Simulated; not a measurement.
Consider WSi2N4/WSi2N4 (MoSi2N4 type bilayer).

The cell holds 14 atoms: 2 W, 8 N and 4 Si. Its edges and angles: a = 2.883 Å, b = 2.883 Å, c = 56.900 Å, α = 90.0°, β = 90.0°, γ = 120.0°. It derives from N4Si2W1. Regions: layer 1 (WSi2N4), 7 atoms (1 W, 4 N and 2 Si); layer 2 (WSi2N4), 7 atoms (1 W, 4 N and 2 Si). Vacuum lies along c.

```xyz
14
Lattice="2.8826 0.0000 0.0000 -1.4413 2.4964 0.0000 0.0000 0.0000 56.9000" Properties=species:S:1:pos:R:3
W     0.0000    0.0000   23.5179
N     0.0000    1.6643   24.7595
N     0.0000    1.6643   22.2751
Si    0.0000    1.6643   26.4929
Si    0.0000    1.6643   20.5401
N     1.4413    0.8321   26.9967
N     1.4413    0.8321   20.0321
W     1.4413    0.8321   33.3821
N     0.0000    1.6643   34.6249
N     0.0000    1.6643   32.1405
Si    0.0000    1.6643   36.3599
Si    0.0000    1.6643   30.4071
N     0.0000    0.0000   36.8679
N     0.0000    0.0000   29.9033
```

The structure was relaxed with PBEsol-D3(BJ). At the settings of the band run the largest force is still 0.09 eV/Å. The runs that relaxed it are not among those shown. Spin-orbit coupling is left out unless a run names it.

Gaps computed with an electronic-structure code without a self-energy: PBEsol 1.88 eV and HSE06 2.63 eV.

**Question.** What gap should G0W0 on PBEsol give (9×9×1 mesh, 603 empty bands, screening to 75 eV, PAW set soft_1 files)?

About 2.81 eV: on its mesh the run moves the gap from 2.00 eV by +0.81 eV. Among the scalar-relativistic levels given, HSE06 is nearest (−0.18 eV). Bands and cutoff are finite, so the gap is not at the basis limit. The miss can reach some tenths of an eV and take either sign; the mesh is an error of its own. The mesh in the plane is coarse for a sheet; gap and any exciton binding can still move on denser ones. The many-body steps are scalar-relativistic: spin-orbit coupling is not in them.

Wall times of the underlying runs (Si2WN4, 14 atoms, k-mesh 9×9×1, cutoff 420 eV), all on 1 × NVIDIA H100 80GB HBM3 (shared by up to 6 runs) with 3 threads of AMD EPYC 7R13 (Zen 3), shared host:

| run | level | empty bands | screening cutoff | frequencies | wall time |
| --- | --- | --- | --- | --- | --- |
| SCF and bands | PBEsol | – | – | – | 11 s |
| G0W0 | PBEsol | 603 | 75 eV | contour deformation | 1.8 min |
| SCF and bands | HSE06 | – | – | – | 74 s |

[Paths, hosts, dates, memory and timing lines, banners, echoed tables and standing remarks are left out of the program output.]

[Logs are printed without paths, hosts, clocks, repeated set-up lines and the standing remarks that a program may print on its own settings, such as how far it seeks lower states.]

[Runs of the session that timed out or met a known fault of the program may be left out.]

[Cells called generated may have been cut or substituted from an entry of the Crystallography Open Database or the Materials Project.]

[Hosts, paths, dates, database ids (printed as entryN), source tags and the programs' standing remarks are cut or masked in the printed files.]
